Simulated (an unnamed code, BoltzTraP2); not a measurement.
**Ca2TeSe (invented, alpha-NaFeO2 type): band edges, effective masses and transport**

Wanted: the gap, valleys, effective masses and constant-relaxation-time transport of Ca2TeSe (invented, alpha-NaFeO2 type).

Main program and level: unnamed code; DFT PBEsol, scalar-relativistic, plane waves, PAW.

Report form: the programs' logs are mostly left out.

### 1. The structure

It takes space group R-3m (No. 166, trigonal). Conventional cell: a = 4.377 Å, b = 4.377 Å, c = 21.443 Å, α = 90.00°, β = 90.00°, γ = 120.00°. Nearest to Se lie 6 Ca at 3.09 Å. Nearest to Te lie 6 Ca at 3.09 Å. Ca has 3 Se at 3.09 Å and 3 Te at 3.09 Å nearest. Farther neighbours and most contacts between anions are not listed.

As a file:

```cif
data_structure
_symmetry_space_group_name_H-M 'R-3m:H'
_symmetry_Int_Tables_number 166
_cell_length_a 4.3770
_cell_length_b 4.3770
_cell_length_c 21.4428
_cell_angle_alpha 90.000
_cell_angle_beta 90.000
_cell_angle_gamma 120.000
_cell_volume 355.76
loop_
_atom_site_label
_atom_site_type_symbol
_atom_site_symmetry_multiplicity
_atom_site_Wyckoff_symbol
_atom_site_fract_x
_atom_site_fract_y
_atom_site_fract_z
_atom_site_occupancy
Se1 Se 3 a 0.00000 0.00000 0.00000 1
Te1 Te 3 b 0.66667 0.33333 0.83333 1
Ca1 Ca 6 c 0.33333 0.66667 0.91667 1
```

### 2. A first look on a coarse mesh

A cheap first run: it tells metal from semiconductor and sets the mesh and the occupations of what follows.

Contents of input.yaml:

```yaml
crystal:
  lattice:
    - [2.188495, 1.263528, 7.147596]
    - [-2.188495, 1.263528, 7.147596]
    - [0.0, -2.527057, 7.147596]
  atoms:
    - { symbol: Se, position: [1.0, 0.0, 0.0] }
    - { symbol: Te, position: [0.5, 0.5, 0.5] }
    - { symbol: Ca, position: [0.25, 0.25, 0.25] }
    - { symbol: Ca, position: [0.75, 0.75, 0.75] }
kpoints:
  mp_grid: { grid: [6, 6, 6] }
hamiltonian:
  xc: pbesol
scf:
  occupations: { method: gaussian, width: 0.1 }
output:
  forces: true
  stress: true
  eigenvalues: true
```

Launch:

```console
dft run input.yaml --threads 2 --pin off --max-ram 5120MiB --backend cpu --events-out ev --progress --plain --runs-dir out
```

Wall time 2.2 s (2 threads of Intel Xeon Platinum 8488C (Sapphire Rapids), shared host); peak memory 0.49 GiB.

Numbers from this step:

- free energy: -15920.3919 eV
- pressure: -1.834 GPa
- energy per atom: -3980.0980 eV
- volume per atom: 29.65 Å³
- VBM k: 0, 0, 0
- CBM k: 0, -0.5, -0.5
- gap on the ground-state mesh: 1.694 eV
- direct gap on the ground-state mesh: 2.693 eV

Force by atom:

| atom | x (eV/Å) | y (eV/Å) | z (eV/Å) | size |
| --- | --- | --- | --- | --- |
| Se1 | 0.000 | 0.000 | 0.000 | 0.000 |
| Te2 | 0.000 | 0.000 | 0.000 | 0.000 |
| Ca3 | 0.000 | 0.000 | 0.856 | 0.856 |
| Ca4 | 0.000 | 0.000 | -0.856 | 0.856 |

The cell starts stretched (-1.8 GPa), and the mesh shows a gap of 1.69 eV.

### 3. Rough relaxation

The start is far from rest, so a rough relaxation on the coarse mesh comes first.

input.yaml: that of step 2 with these lines changed.

```diff
@@ -20 +20,6 @@
   eigenvalues: true
+relax:
+  adjacent_minimum: "off"
+  f_tol: 0.05
+  max_steps: 80
+  cell: { stress_tol: 0.5 }
```

Run time: 11 s. Hardware: 2 threads; peak memory 0.53 GiB; 22 s of CPU time.

Relaxation path:

| step | energy less that of the first step (eV) | largest force component (eV/Å) | pressure (GPa) | volume (Å³) |
| --- | --- | --- | --- | --- |
| 1 | 0.0000 | 0.8565 | -1.83 | 118.59 |
| 2 | -0.0927 | 0.6106 | -0.64 | 113.99 |
| 3 | -0.1396 | 0.0230 | -0.60 | 113.94 |
| 4 | -0.1425 | 0.0080 | -0.19 | 112.89 |
| 5* | -0.1422 | 0.0080 | -0.19 | 112.89 |

Relaxation steps marked * repeat the geometry before them on a plane-wave basis chosen anew for their cell, so energy and pressure can jump there.

The run keeps the 12 symmetry operations that it works with, so distortions that break them were not tested.

| conventional cell, symmetrised | before | after | change |
| --- | --- | --- | --- |
| a (Å) | 4.377 | 4.299 | -1.8 % |
| b (Å) | 4.377 | 4.299 | -1.8 % |
| c (Å) | 21.443 | 21.158 | -1.3 % |
| volume (Å³/atom) | 29.65 | 28.22 | -4.8 % |

The atoms that moved most (Å, as changes of fractional coordinates times the final cell):

| atom | dx | dy | dz | length |
| --- | --- | --- | --- | --- |
| Ca4 | 0.000 | 0.000 | -0.116 | 0.116 |
| Ca3 | 0.000 | 0.000 | 0.116 | 0.116 |

Numbers from this step:

```
free energy                         : -15920.5341 eV
pressure                            : -0.1869 GPa
energy per atom                     : -3980.1335 eV
volume per atom                     : 28.22 Å³
gap on the ground-state mesh        : 1.371 eV
direct gap on the ground-state mesh : 2.318 eV
```

The relaxation ends with a largest force component of 0.0080 eV/Å and a pressure of -0.19 GPa.

### 4. Relaxation

Band edges move by tens of meV for each per cent of volume, so cell and ions are relaxed before anything is read from the bands.

Contents of input.yaml:

```yaml
crystal:
  lattice:
    - [2.1496221451, 1.2410847597, 7.0526782701]
    - [-2.1496221451, 1.2410847597, 7.0526782701]
    - [0.0, -2.4821700127, 7.0526781833]
  atoms:
    - { symbol: Se, position: [1.0, 0.0, 0.0] }
    - { symbol: Te, position: [0.5, 0.5, 0.5] }
    - { symbol: Ca, position: [0.2554602373, 0.2554602373, 0.2554602373] }
    - { symbol: Ca, position: [0.7445397627, 0.7445397627, 0.7445397627] }
kpoints:
  mp_grid: { grid: [9, 9, 9] }
hamiltonian:
  xc: pbesol
scf:
  occupations: { method: gaussian, width: 0.02 }
output:
  forces: true
  stress: true
  eigenvalues: true
relax:
  adjacent_minimum: "off"
  f_tol: 0.005
  max_steps: 80
  cell: { stress_tol: 0.05 }
```

It took 24 s on 2 threads; peak memory 0.64 GiB.

Relaxation path:

| step | energy less that of the first step (eV) | largest force component (eV/Å) | pressure (GPa) | volume (Å³) |
| --- | --- | --- | --- | --- |
| 1 | 0.0000 | 0.0094 | -0.20 | 112.89 |
| 2 | -0.0003 | 0.0106 | 0.06 | 112.25 |
| 3 | -0.0003 | 0.0063 | 0.01 | 112.38 |
| 4 | -0.0003 | 0.0020 | -0.01 | 112.42 |
| 5* | -0.0003 | 0.0020 | -0.01 | 112.42 |

Relaxation steps marked * repeat the geometry before them on a plane-wave basis chosen anew for their cell, so energy and pressure can jump there.

The run keeps the 12 symmetry operations that it works with, so distortions that break them were not tested.

| conventional cell, symmetrised | before | after | change |
| --- | --- | --- | --- |
| a (Å) | 4.299 | 4.293 | -0.1 % |
| b (Å) | 4.299 | 4.293 | -0.1 % |
| c (Å) | 21.158 | 21.131 | -0.1 % |
| volume (Å³/atom) | 28.22 | 28.11 | -0.4 % |

This step gave:

* free energy: -15920.5362 eV
* pressure: -0.009945 GPa
* energy per atom: -3980.1341 eV
* volume per atom: 28.11 Å³
* CBM k: 0.1111, -0.4444, -0.4444
* gap on the ground-state mesh: 1.391 eV
* direct gap on the ground-state mesh: 2.325 eV

The cell shrank by 0.4 % in volume.

### 5. Tighter thresholds

The runs that follow take small differences, which need a base closer to rest than an ordinary relaxation gives.

Contents of input.yaml:

```yaml
crystal:
  lattice:
    - [2.146510929, 1.2392884985, 7.0436782766]
    - [-2.146510929, 1.2392884985, 7.0436782766]
    - [0.0, -2.4785774896, 7.0436781899]
  atoms:
    - { symbol: Se, position: [1.0, 0.0, 0.0] }
    - { symbol: Te, position: [0.5, 0.5, 0.5] }
    - { symbol: Ca, position: [0.2555378585, 0.2555378585, 0.2555378585] }
    - { symbol: Ca, position: [0.7444621415, 0.7444621415, 0.7444621415] }
kpoints:
  mp_grid: { grid: [9, 9, 9] }
hamiltonian:
  xc: pbesol
scf:
  occupations: { method: fixed }
output:
  forces: true
  stress: true
  eigenvalues: true
relax:
  adjacent_minimum: "off"
  f_tol: 0.001
  max_steps: 60
  cell: { stress_tol: 0.01 }
```

Wall time 21 s (2 threads); peak memory 0.63 GiB; 40 s of CPU time.

Little changed from the start: no atom moved by 0.005 Å and no cell edge by 0.1 %.

This step gave:

```
pressure                            : -2.84e-5 GPa
volume per atom                     : 28.10 Å³
direct gap on the ground-state mesh : 2.326 eV
```

### 6. Band mesh and path

A mesh of 18×18×18 points at fixed density shows where the extrema lie and feeds the interpolation.

Contents of input.yaml:

```yaml
crystal:
  lattice:
    - [2.1463601032, 1.2392014191, 7.0431941635]
    - [-2.1463601032, 1.2392014191, 7.0431941635]
    - [0.0, -2.4784033309, 7.0431940768]
  atoms:
    - { symbol: Se, position: [1.0, 0.0, 0.0] }
    - { symbol: Te, position: [0.5, 0.5, 0.5] }
    - { symbol: Ca, position: [0.2555272463, 0.2555272463, 0.2555272463] }
    - { symbol: Ca, position: [0.7444727537, 0.7444727537, 0.7444727537] }
kpoints:
  mp_grid: { grid: [9, 9, 9] }
  band_path:
    path:
      - [[0.0, 0.0, 0.0], [0.5, 0.5, 0.5], [0.81269601, 0.18730399, 0.5]]
      - [[0.5, -0.18730399, 0.18730399], [0.5, 0.0, 0.0], [0.0, 0.0, 0.0], [0.34365199, -0.34365199, 0.0]]
      - [[0.65634801, 0.0, 0.34365199], [0.5, 0.0, 0.5], [0.0, 0.0, 0.0]]
    npoints: 8
hamiltonian:
  xc: pbesol
scf:
  occupations: { method: gaussian, width: 0.01 }
  n_extra_bands: 10
output:
  eigenvalues: true
  boltztrap: { nscf_kmesh: [18, 18, 18] }
checkpoint:
  read: start.run
  write: ck
  compress: false
  write_wavefunctions: false
  write_every: 100000
```

Elapsed: 26 s, on 2 threads; peak memory 1.2 GiB.

The electronic bands at the labelled points (eV, zero at the Fermi level of the run; v1 is the highest filled band, c1 the lowest empty one):

| point | v4 | v3 | v2 | v1 | c1 | c2 | c3 | c4 |
| --- | --- | --- | --- | --- | --- | --- | --- | --- |
| Γ | -2.38 | -0.98 | -0.69 | -0.69 | 1.95 | 2.31 | 2.31 | 2.33 |
| halfway | -2.31 | -1.81 | -0.90 | -0.90 | 2.23 | 2.50 | 2.50 | 2.52 |
| T | -2.21 | -2.21 | -1.11 | -1.11 | 2.22 | 2.47 | 2.85 | 2.85 |
| halfway | -2.51 | -2.06 | -2.03 | -1.62 | 1.83 | 2.04 | 3.26 | 3.46 |
| H2 | -3.17 | -2.83 | -2.32 | -2.15 | 2.36 | 2.56 | 3.63 | 3.70 |
| jump to H0 | -3.17 | -2.83 | -2.32 | -2.15 | 2.36 | 2.56 | 3.63 | 3.70 |
| halfway | -2.93 | -2.91 | -2.38 | -2.17 | 2.49 | 2.99 | 3.40 | 3.42 |
| L | -2.86 | -2.54 | -2.51 | -1.67 | 1.82 | 2.20 | 4.10 | 4.18 |
| halfway | -2.59 | -2.44 | -1.67 | -1.28 | 1.93 | 2.79 | 3.06 | 3.19 |
| Γ | -2.38 | -0.98 | -0.69 | -0.69 | 1.95 | 2.31 | 2.31 | 2.33 |
| halfway | -2.77 | -2.62 | -1.87 | -1.65 | 2.64 | 2.77 | 2.96 | 3.22 |
| S0 | -3.27 | -2.83 | -2.36 | -2.15 | 2.33 | 3.01 | 3.10 | 3.93 |
| jump to S2 | -3.27 | -2.83 | -2.36 | -2.15 | 2.33 | 3.01 | 3.10 | 3.93 |
| halfway | -2.87 | -2.28 | -2.20 | -2.02 | 1.25 | 3.01 | 3.64 | 3.87 |
| F | -2.52 | -2.27 | -1.95 | -1.65 | 0.66 | 2.90 | 3.39 | 3.61 |
| halfway | -2.55 | -2.40 | -1.69 | -1.35 | 1.91 | 2.42 | 3.01 | 3.01 |
| Γ | -2.38 | -0.98 | -0.69 | -0.69 | 1.95 | 2.31 | 2.31 | 2.33 |

The path shows an indirect gap of 1.35 eV (valence top at Γ, conduction bottom at F). The least direct gap is 2.31 eV.

### 7. Effective masses

Central differences along 13 directions give the curvature at each extremum. Two step lengths are used, which the caption names.

input.yaml, the sections that differ from step 6:

```yaml
kpoints:
  mp_grid: { grid: [9, 9, 9] }
output:
  eigenvalues: true
  eigenstates:
    kpoints:
      - [0.0, -0.5, -0.5]
      - [0.002732831, -0.502732831, -0.5]
      - [0.0015778, -0.4984222, -0.503155601]
      - [0.008967673, -0.491032327, -0.491032327]
      - [0.003048076, -0.50081673, -0.502231347]
      - [0.00081673, -0.503048076, -0.497768653]
      - [0.008273506, -0.4955913, -0.493658897]
      - [-0.0044087, -0.508273506, -0.506341103]
      [... 98 more points cut here ...]
# crystal, hamiltonian, scf, checkpoint: as in step 6
```

Elapsed: 8.6 s, on 2 threads; peak memory 0.59 GiB.

This step gave:

- gap: 1.355 eV
- least direct gap at the extrema: 2.307 eV

Principal masses from central differences at 0.008 and 0.03 1/Å; none where several bands meet, where no mass tensor could be fitted or where the gap at the point is too small for a parabola. Band extrema:

| band | point | k1 | k2 | k3 | valleys in the zone | degeneracy | E - E_VBM (eV) | direct gap there (eV) | m1 (m_e) | m2 (m_e) | m3 (m_e) | DOS mass of one valley (m_e) | conductivity mass (m_e) | non-parabolicity (1/eV) |
| --- | --- | --- | --- | --- | --- | --- | --- | --- | --- | --- | --- | --- | --- | --- |
| conduction | F | 0 | -0.5 | -0.5 | 3 | 1 | 1.355 | 2.307 | 0.25 | 0.263 | 1.41 | 0.453 | 0.352 | - |
| valence | Γ | 0 | 0 | 0 | 1 | 2 | 0 | 2.647 | - | - | - | - | - | - |

Cartesian directions of the cell. Directional masses, by row:

| band | point | branch from the edge | offset from the edge (eV) | m along 100 (m_e) | m along 010 (m_e) | m along 001 (m_e) | m along 110 (m_e) | m along 101 (m_e) | m along 011 (m_e) | m along 111 (m_e) |
| --- | --- | --- | --- | --- | --- | --- | --- | --- | --- | --- |
| conduction | F | 1 | 0 | 0.434 | 0.291 | 0.36 | 0.529 | 0.784 | 0.421 | 1.17 |
| valence | Γ | 1 | 0 | 0.69 | 0.691 | 0.738 | 0.69 | 0.719 | 0.639 | 0.766 |
| valence | Γ | 2 | 0 | 0.165 | 0.165 | 0.738 | 0.165 | 0.269 | 0.282 | 0.217 |

Band alignment, in eV, zero at the valence-band maximum:

|  | energy (eV) |
| --- | --- |
| conduction F | 1.35 |
| valence Γ | 0.00 |
| valence Γ | 0.00 |

The refined gap is 1.355 eV, 36 meV under the value on the ground-state mesh, which misses an extremum. Spin–orbit coupling is left out, and with these heavy atoms it can move the edges and change the masses.

(Part 1 of 2 ends here.)

[Launcher and loader lines and one remark on files are left out of these logs.]

[Logs are printed without paths, hosts, clocks, repeated set-up lines and the standing remarks that a program may print on its own settings, such as how far it seeks lower states.]

[Hosts, paths, dates, database ids (printed as entryN), source tags and the programs' standing remarks are cut or masked in the printed files.]
